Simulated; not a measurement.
# Quasiparticle gap of GeH (chair-type functionalised monolayer), part 2 of 2

Aim: the quasiparticle gap of GeH (chair-type functionalised monolayer), starting from LDA.

LDA, then G0W0 on it, plane waves, PAW. Known limits of the many-body steps: finite bands, screening cutoff and k mesh; no spin-orbit coupling in G0W0; screening cutoff under 40 eV in some runs; crude mesh.

So far. Step 2 (Relaxing the structure): The program's warnings for this run: band table not solved further; xc potential rough in thin density. Step 3 (Bands along the symmetry lines): Over mesh and path the gap is 1.245 eV, direct, at k = Γ. The program's warnings for this run: xc potential rough in thin density.

In doubt: masses and optical values from hybrid runs of this build are listed as unsure (in some of the runs), which bears on the screening that GW takes from such a start.

## Step 4: The quasiparticle correction

G0W0 replaces the xc potential by a self-energy built once from the orbitals of the start. Levels are corrected in the window of bands that the input names, at points of the mesh.

This step: G0W0 on LDA, plane waves, PAW; PAW set soft_1.

The input, input.yaml:

```yaml
crystal:
  lattice:
    - [3.9656224036, 0.0, 0.0]
    - [-1.9828112018, 3.4343297434, 0.0]
    - [0.0, 0.0, 30.8]
  atoms:
    - { symbol: Ge, position: [0.3333333333, 0.6666666667, 0.5118603261] }
    - { symbol: Ge, position: [0.6666666667, 0.3333333333, 0.4881396739] }
    - { symbol: H, position: [0.3333333333, 0.6666666667, 0.5618823602] }
    - { symbol: H, position: [0.6666666667, 0.3333333333, 0.4381176398] }
  periodic: [true, true, false]
kpoints:
  mp_grid: { grid: [6, 6, 1] }
hamiltonian:
  xc: lda
  pseudopotentials: { kind: paw, paw: { folder: soft_1 }, xc_functional: pbe }
scf:
  occupations: { method: fixed }
  convergence: { dr2_threshold: 1.0e-10 }
gw:
  n_empty_bands: 1098
  ecut_chi: 110.0
  qp_bands: [v2, c2]
  qp_kpoints: band_edges
  screening: { model: contour_deformation }
```

Run with:

```bash
$ dft run input.yaml --threads 2 --pin off --max-ram 73728MiB --backend cuda --events-out ev --progress --plain --runs-dir out --devices 1 --max-vram 13GiB
```

Numbers of over 12 decimals in the logs are rounded to 6 here.

Log:

```text
GPUs: using 1 of 1 available (devices: 1).
[...]
GPU FFT provider: cuFFT
GPU libraries: cuBLAS 13.8.2, cuFFT 12.4.0, cuSOLVER 12.3.4
Crystal: 4 atoms, lattice volume = 419.473 Å³
Basis set: ecut = 420 eV, 8275 PW (Γ)
Bands: 19, of which v1, the nominal top of the filled ones, is band 15 counted from 1 (14 counted from 0)
Symmetry: 12 space group operations
[...]
k-points: 7 of 36
[...]
GPU buffer pool allocated for 157464 grid points (all kernels)
[...]
SCF iter   1: F=—  HF=-8462.674155 eV  |F-HF|=—  |Δ(HF+E_count)|=         —  Δρ=2.08e-2  dr2=1.71e0  ethr=3.10e-3  ⟨swp⟩=6.7  Hψ=632  notcnv=0  defer=9
[...]
SCF iter   9: F=-8462.045873 eV  HF=-8462.045873 eV  |F-HF|=2.36e-11  |Δ(HF+E_count)|=   1.04e-9  Δρ=7.83e-8  dr2=3.51e-11  ethr=1.00e-12  ⟨swp⟩=12.9  Hψ=762  notcnv=0
SCF 1 converged in 9 iterations: F = -8462.045873 eV  dr2 = 3.51e-11
[...]
NSCF: frozen V_eff on 7 k-points
the band table was solved once the SCF had ended and its energy, with any forces and stress, was formed, with the checks that follow a solve (950 applications of the Hamiltonian). They found nothing against the state; the energy, forces and stress were not computed again (output.eigenvalues in the input reference)
[...]
G₀W₀ screening: q 1/7
[... further progress lines ...]
SCF converged after 9 iterations
Free energy (F): -8462.045873 eV
[...]
Internal energy: -8462.045873 eV  (E = F + TS)
E sigma→0 (E₀):  -8462.045873 eV
Fermi energy:    -4.967574 eV
[...]
--- Band table (eV; the first three rows and the last of 7) ---
  k-point 0: bands = [... 11 lower, -11.3064, -7.4315, -4.9676, -4.9676, -3.7222, -1.2116, -0.7592, -0.7592]
  k-point 1: bands = [... 11 lower, -11.3243, -7.4560, -7.0755, -5.5282, -2.4608, -0.9455 (-0.9455°), -0.7859, 0.1195]
  k-point 2: bands = [... 11 lower, -11.8933, -8.5834, -7.5758, -6.2953, -2.9227, -0.8567, -0.3583, 0.6575]
  k-point 6: bands = [... 11 lower, -13.5661, -8.4889, -8.0654, -8.0654, -0.8848, -0.4355, -0.4355, 2.0943]
  ° read free of the cell's end (the report's vacuum.weakly_bound_levels)
--- G₀W₀: contour deformation, 7 samples at zero and on the imaginary axis and 2 off it, 36 q-points, 1098 empty bands' worth ---
  eigenvalues of the whole cell's RPA ε∞ on this k-mesh (on a slab, of 1 + 4πα/V) = 1.1176, 4.1730, 4.1730; static W/v taken at q = 0 is 0.478817
  gw.qp_kpoints: band_edges: 5 of 7 stored k-points solved, in 1 pass; an edge of the gap read off the rows below is read off those points alone
    valence top: of the k-points left out ik 5 came nearest to being solved in a further pass, in band 14 (counted from 1, as in the quasiparticle table): it holds the edge there only if its correction is more favourable than any solved in that band by at least 2.884 eV; those differ by 0.514 eV
    conduction bottom: of the k-points left out ik 5 came nearest to being solved in a further pass, in band 16 (counted from 1, as in the quasiparticle table): it holds the edge there only if its correction is more favourable than any solved in that band by at least 2.173 eV; those differ by 0.145 eV
  `?` marks the rows in doubt; gw_qp.tsv's column doubts and the gw_qp event give each row's grounds
    ik  band        ε_KS         Σx   Σc(E_QP)       V_xc       Z   E_QP_lin       E_QP  E_QP is
     0    14     -4.9676   -15.6478     0.6476   -14.5353  0.7037    -5.4500    -5.4324  root
     0    15     -4.9676   -15.6478     0.6476   -14.5353  0.7037    -5.4500    -5.4324  root
     0    16     -3.7222   -10.4687    -3.4709   -14.6202  0.7138    -2.9962    -3.0416  root
     0    17     -1.2116    -3.3108    -2.6947    -6.4319  0.7564    -0.7716    -0.7852  root
     1    14     -7.0755   -15.4054     1.3203   -13.5817  0.6805    -7.6021    -7.5789  root
     1    15     -5.5282   -15.4049     0.8235   -14.0945  0.6990    -6.0345    -6.0151  root
     1    16     -2.4608    -8.7600    -3.6810   -13.0398  0.7093    -1.8295    -1.8621  root
     1    17     -0.9455    -3.7765    -2.9141    -7.1807  0.7498    -0.4360    -0.4554  root
     2    14     -7.5758   -16.1797     2.4890   -12.7123  0.6783    -8.6820    -8.5542  root ?
     2    15     -6.2953   -15.3476     1.1598   -13.6597  0.6918    -6.8477    -6.8234  root
     2    16     -2.9227    -7.8394    -3.5738   -11.9633  0.7138    -2.3463    -2.3726  root
     2    17     -0.8567    -4.6471    -3.5714    -8.7639  0.7243    -0.2849    -0.3112  root
     3    14     -7.7693   -16.0731     2.4923   -12.6263  0.6760    -8.8425    -8.7239  root ?
     3    15     -6.5927   -15.3537     1.2943   -13.5161  0.6887    -7.1621    -7.1360  root
     3    16     -3.0396    -8.1250    -3.5800   -12.2466  0.7120    -2.4728    -2.4980  root
     3    17     -1.3654    -4.6325    -3.5210    -8.6741  0.7223    -0.8231    -0.8449  root
     4    14     -7.5817   -16.1074     2.4722   -12.6644  0.6778    -8.6768    -8.5525  root ?
     4    15     -6.6736   -14.9029     1.2486   -13.1053  0.6871    -7.2499    -7.2225  root
     4    16     -1.2436    -5.5311    -3.4819    -9.5489  0.7241    -0.6823    -0.7076  root
     4    17     -1.0681    -8.5797    -4.1981   -13.4188  0.6915    -0.3855    -0.4272  root
```

Wall time 38 s (1 × NVIDIA H100 80GB HBM3 (shared by 6 runs) with 2 threads of AMD EPYC 7R13 (Zen 3), shared host); peak memory 3.7 GiB; 54 s of CPU time.

This step gave:

* bands summed: 1113
* plane waves in the screening matrix: 1115
* q-points in the mesh: 36
* G0W0 gap over the corrected points: 2.391 eV
* k of the valence top: 0, 0, 0
* k of the conduction bottom: 0, 0, 0
* starting gap on the mesh: 1.245 eV
* Z at the valence top: 0.7037
* Z at the conduction bottom: 0.7138
* least direct G0W0 gap over the corrected points: 2.391 eV

Over 5 of 7 irreducible mesh points the G0W0 gap is 2.391 eV, direct, at k = Γ. The LDA gap of this run on the mesh is 1.245 eV. The two states that bound the G0W0 gap lie that far apart at the start, so the correction of the gap is 2.391 − 1.245 = +1.146 eV. The program marks 3 of the 20 corrected levels as in doubt (energies apart, Σc rises), neither edge state among them.

Labels follow the order of the start: v1 is the top filled band, c1 the lowest empty one; levels that stay degenerate share a row, the window can cut a multiplet, doubted levels are not marked in this list, bands outside the window were not corrected, and the list may be a part of the corrected levels. Levels before and after the correction, in eV, zero at the valence-band top of each column:

```csv
,conduction bottom,valence top
Kohn-Sham,1.25,0.00
G0W0,2.39,0.00
```

```csv
,level,occupation,energy (eV)
Kohn-Sham,Γ v2-v1,2,0.000
Kohn-Sham,Γ c1,0,1.245
Kohn-Sham,Γ c2,0,3.756
G0W0,Γ v2-v1,2,0.000
G0W0,Γ c1,0,2.391
G0W0,Γ c2,0,4.647
```

The parts of the quasiparticle energy for the two states that bound the G0W0 gap, in eV on the run's own scale (QP = start + Σx + Σc − Vxc, with Σc at the quasiparticle energy):

```csv
edge,k,band,start,Σx,Σc,Vxc,Z,QP
valence top,Γ,14,−4.968,−15.648,0.648,−14.535,0.704,−5.432
conduction bottom,Γ,16,−3.722,−10.469,−3.471,−14.620,0.714,−3.042
```

## Step 5: Spin-orbit coupling in LDA

This run has two-component orbitals with spin-orbit coupling.

This step: DFT, LDA with spin-orbit coupling, plane waves, PAW; PAW set soft_1.

The input, input.yaml:

```yaml
crystal:
  lattice:
    - [3.9656224036, 0.0, 0.0]
    - [-1.9828112018, 3.4343297434, 0.0]
    - [0.0, 0.0, 30.8]
  atoms:
    - { symbol: Ge, position: [0.3333333333, 0.6666666667, 0.5118603261] }
    - { symbol: Ge, position: [0.6666666667, 0.3333333333, 0.4881396739] }
    - { symbol: H, position: [0.3333333333, 0.6666666667, 0.5618823602] }
    - { symbol: H, position: [0.6666666667, 0.3333333333, 0.4381176398] }
  periodic: [true, true, false]
kpoints:
  mp_grid: { grid: [6, 6, 1] }
  band_path:
    path:
      - [0, 0, 0]
      - [0.5, 0, 0]
      - [0.3333333333333, 0.3333333333333, 0]
      - [0, 0, 0]
    npoints: 10
hamiltonian:
  xc: lda
  pseudopotentials: { kind: paw_fr, paw: { folder: soft_1 }, xc_functional: pbe }
scf:
  occupations: { method: fermi_dirac, width: 0.02 }
  n_extra_bands: 10
magnetization:
  noncollinear: true
  spin_orbit: true
output:
  eigenvalues: true
  forces: true
  stress: true
```

Log:

```text
[...]
GPUs: using 1 of 1 available (devices: 1).
[...]
non-collinear run that drives no moment, with spin-orbit: no starting moment large enough to seed its density (crystal.atoms[].spin), no starting occupations that ask for one, no magnetisation constraint and no magnetic field, so the semilocal B_xc is pinned to zero
[...]
GPU FFT provider: cuFFT
GPU libraries: cuBLAS 13.8.2, cuFFT 12.4.0, cuSOLVER 12.3.4
Crystal: 4 atoms, lattice volume = 419.473 Å³
Basis set: ecut = 420 eV, 8275 PW (Γ)
Bands: 40, of which v1, the nominal top of the filled ones, is band 30 counted from 1 (29 counted from 0)
Symmetry: 12 space group operations + 12 with time reversal
[...]
k-points: 7 of 36
Projection manifold: j_resolved (fully-relativistic pseudo-atomic orbitals)
[...]
GPU buffer pool allocated for 157464 grid points (all kernels)
[...]
SCF iter   1: F=—  HF=-8462.854962 eV  |F-HF|=—  |Δ(HF+E_count)|=         —  Δρ=2.08e-2  dr2=1.71e0  dr2_m=0.00e0 (ungated)  ethr=3.10e-3  |M|=0.00e0 ∫|m|=0.00e0 μB  |m|>n=0.0e0 m-floor=0.0e0 τ_xc=0.0e0  β_m=0.30  ⟨swp⟩=12.3  Hψ=944  notcnv=0  defer=2
[...]
SCF iter   7: F=-8462.228095 eV  HF=-8462.228095 eV  |F-HF|=3.29e-8  |Δ(HF+E_count)|=   2.08e-7  Δρ=2.67e-6  dr2=2.81e-8  dr2_m=0.00e0 (ungated)  ethr=3.33e-10  |M|=0.00e0 ∫|m|=0.00e0 μB  |m|>n=0.0e0 m-floor=0.0e0 τ_xc=0.0e0  ⟨swp⟩=22.7  Hψ=1085  notcnv=0
SCF 1 converged in 7 iterations: F = -8462.228095 eV  dr2 = 2.81e-8
[...]
SCF converged after 7 iterations
Magnetization: |M| = 0.0000 μB,  M = (+0.0000, +0.0000, +0.0000) μB
Absolute magnetization: 0.0000 μB (∫|m|)
  site 0: m = (+0.0000, +0.0000, +0.0000) μB, |m| = 0.0000 μB  (R = 0.64 Å)
  site 1: m = (+0.0000, +0.0000, +0.0000) μB, |m| = 0.0000 μB  (R = 0.64 Å)
  site 2: m = (+0.0000, +0.0000, +0.0000) μB, |m| = 0.0000 μB  (R = 0.64 Å)
  site 3: m = (+0.0000, +0.0000, +0.0000) μB, |m| = 0.0000 μB  (R = 0.64 Å)
Free energy (F): -8462.228095 eV
[...]
Internal energy: -8462.228095 eV  (E = F + TS)
E sigma→0 (E₀):  -8462.228095 eV
Fermi energy:    -4.293803 eV
[...]
--- Forces (eV/Å), atoms counted from 1 ---
  atom   1  Ge    -0.00000000     0.00000000     0.00025777
  atom   2  Ge     0.00000000    -0.00000000    -0.00025777
  atom   3  H      0.00000000    -0.00000000    -0.00243710
  atom   4  H     -0.00000000     0.00000000     0.00243710
  max |Σ_I F_I| component: 1.81e-19 eV/Å
--- 2D stress c σ (N/m, compression-positive) ---
        0.003876       0.000000       0.000000
        0.000000       0.003876       0.000000
        0.000000       0.000000       0.000000
  P = ½ c Tr σ = 0.0039 N/m
--- Band table (eV; the first three rows and the last of 7) ---
  k-point 0: bands = [... 26 lower, -5.0692, -5.0692, -4.8664, -4.8664, -3.7212, -3.7212, -1.2170 (-1.2170°), -1.2170 (-1.2170°), ... 6 higher]
  k-point 1: bands = [... 26 lower, -7.0746, -7.0746, -5.5270, -5.5270, -2.4616, -2.4616, -0.9465 (-0.9465°), -0.9465 (-0.9465°), ... 6 higher]
  k-point 2: bands = [... 26 lower, -7.5789, -7.5789, -6.2941, -6.2941, -2.9221, -2.9221, -0.8563, -0.8563, ... 6 higher]
  k-point 6: bands = [... 26 lower, -8.0783, -8.0783, -8.0481, -8.0481, -0.8845, -0.8845, -0.4449, -0.4449, ... 6 higher]
  ° read free of the cell's end (the report's vacuum.weakly_bound_levels)
```

It took 7.5 s on 1 × NVIDIA H100 80GB HBM3 (shared by 6 runs) with 2 threads; peak memory 1.3 GiB; 7.4 s of CPU time.

Numbers from this step:

```
filled bands                    : 30
gap                             : 1.145 eV
valence top at                  : Γ
conduction bottom at            : Γ
least direct gap                : 1.145 eV
cell height                     : 30.80 Å
thickness between outer atoms   : 3.812 Å
ionisation potential (top face) : 4.866 eV
electron affinity (top face)    : 3.721 eV
```

Over mesh and path the gap is 1.145 eV, direct, at k = Γ. LDA+SOC against LDA: 1.145 − 1.245 = −0.100 eV, with the same mesh, set of files (read in its fully relativistic form for the spin-orbit run) and cutoff, and both edges at the same k points.

## Step 6: The runs together

Each gap is the least one over the points named; times are wall times on shared hosts, not benchmarks. A G0W0 time includes the run's own self-consistent start. Rows marked * are further runs, not shown as steps, whose inputs differ from the G0W0 step on the same start in the columns given; solver thresholds can differ too. Rows marked ? have an edge level that the program doubts.

```csv
level,mesh,"files, cutoff","bands summed, screening",points,gap (eV),valence top,conduction bottom,least direct gap (eV),time
LDA,6×6×1,"soft_1 PAW, 420 eV",-,mesh and path,1.245,Γ,Γ,1.245,6.8 s
LDA+SOC,6×6×1,"soft_1 PAW, 420 eV",-,mesh and path,1.145,Γ,Γ,1.145,7.5 s
G0W0@LDA*?,6×6×1,"soft_1 PAW, 420 eV","195, 33 eV",5 of 7 irreducible mesh points,2.161,Γ,Γ,2.161,9 s
G0W0@LDA*?,6×6×1,"soft_1 PAW, 420 eV","525, 66 eV",5 of 7 irreducible mesh points,2.370,Γ,Γ,2.370,21 s
G0W0@LDA,6×6×1,"soft_1 PAW, 420 eV","1113, 110 eV",5 of 7 irreducible mesh points,2.391,Γ,Γ,2.391,38 s
G0W0@LDA*,6×6×1,"soft_1 PAW, 420 eV","2033, 165 eV",5 of 7 irreducible mesh points,2.341,Γ,Γ,2.341,2.1 min
G0W0@LDA*?,9×9×1,"soft_1 PAW, 420 eV","525, 66 eV",6 of 12 irreducible mesh points,2.534,Γ,Γ,2.534,39 s
G0W0@LDA*,3×3×1,"soft_1 PAW, 420 eV","525, 66 eV",2 of 3 irreducible mesh points,2.032,Γ,Γ,2.032,9.6 s
```

## Step 7: Outcome

- LDA gap over mesh and path: 1.245 eV, direct, at k = Γ
- G0W0@LDA gap over 5 of 7 irreducible mesh points: 2.391 eV, direct, at k = Γ
- LDA+SOC gap over mesh and path: 1.145 eV
- GW settings: 6×6×1 mesh, 1098 empty bands, screening to 110 eV, PAW set soft_1 files
- known limits: finite bands, screening cutoff and k mesh; no spin-orbit coupling in G0W0; screening cutoff under 40 eV in some runs; crude mesh

What this shows: Over 5 of 7 irreducible mesh points the G0W0 gap is 2.391 eV, direct, at k = Γ. The LDA gap of this run on the mesh is 1.245 eV. The two states that bound the G0W0 gap lie that far apart at the start, so the correction of the gap is 2.391 − 1.245 = +1.146 eV. The valence state moves by −5.432 − (−4.968) = −0.464 eV and the conduction state by −3.042 − (−3.722) = +0.680 eV, on the run's own scale; how far single levels stand from their limit in bands is not shown. Both edges that LDA shows over mesh and path lie at k points where levels were corrected. Levels at other points were not corrected, so a lower G0W0 gap elsewhere in the zone is not ruled out. From 195 bands and 33 eV to 2033 bands and 165 eV the gap moves by 2.341 − 2.161 = +0.180 eV (rung by rung 2.161, 2.370, 2.391, 2.341 eV); bands and screening cutoff rise together, so their parts are not told apart. An edge row is in doubt in the run with 525 bands, so no limit is drawn and it is not known. With the 9×9×1 mesh in place of the 6×6×1 mesh and all else as in the G0W0@LDA row with 525 bands, the gap differs by 2.534 − 2.370 = +0.164 eV, and that of the start by 1.250 − 1.245 = +0.005 eV. The program doubts an edge level of G0W0@LDA with 525 bands (9×9×1, soft_1 PAW). The program doubts an edge level of G0W0@LDA with 525 bands (6×6×1, soft_1 PAW). With the 3×3×1 mesh in place of the 6×6×1 mesh and all else as in the G0W0@LDA row with 525 bands, the gap differs by 2.032 − 2.370 = −0.338 eV, and that of the start by 1.206 − 1.245 = −0.039 eV. The program doubts an edge level of G0W0@LDA with 525 bands (6×6×1, soft_1 PAW). G0W0 on other starts in this series, not shown as steps and not all at these settings: 3.246 eV on HSE06 (6×6×1, soft_1 PAW, 525 bands, 66 eV). LDA+SOC against LDA: 1.145 − 1.245 = −0.100 eV, with the same mesh, set of files (read in its fully relativistic form for the spin-orbit run) and cutoff, and both edges at the same k points. What spin-orbit coupling does to the G0W0 levels was not computed, so no sum with the G0W0 gap is formed. For the G0W0 step: the program marks 3 of the 20 corrected levels as in doubt (energies apart, Σc rises), neither edge state among them. The G0W0 runs are scalar-relativistic. G0W0 is shown with one set of atomic data (soft_1 PAW), so the error from the files is not known here. A screening cutoff under 40 eV is crude: G0W0@LDA with 195 bands at 33 eV. The 3×3×1 mesh is crude for this cell: the images of its supercell lie only 12 Å apart.

[Paths, hosts, dates, memory and timing lines, banners, echoed tables and standing remarks are left out of the program output.]

[Logs are printed without paths, hosts, clocks, repeated set-up lines and the standing remarks that a program may print on its own settings, such as how far it seeks lower states.]

[Runs of the session that timed out or met a known fault of the program may be left out.]

[Cells called generated may have been cut or substituted from an entry of the Crystallography Open Database or the Materials Project.]

[Hosts, paths, dates, database ids (printed as entryN), source tags and the programs' standing remarks are cut or masked in the printed files.]
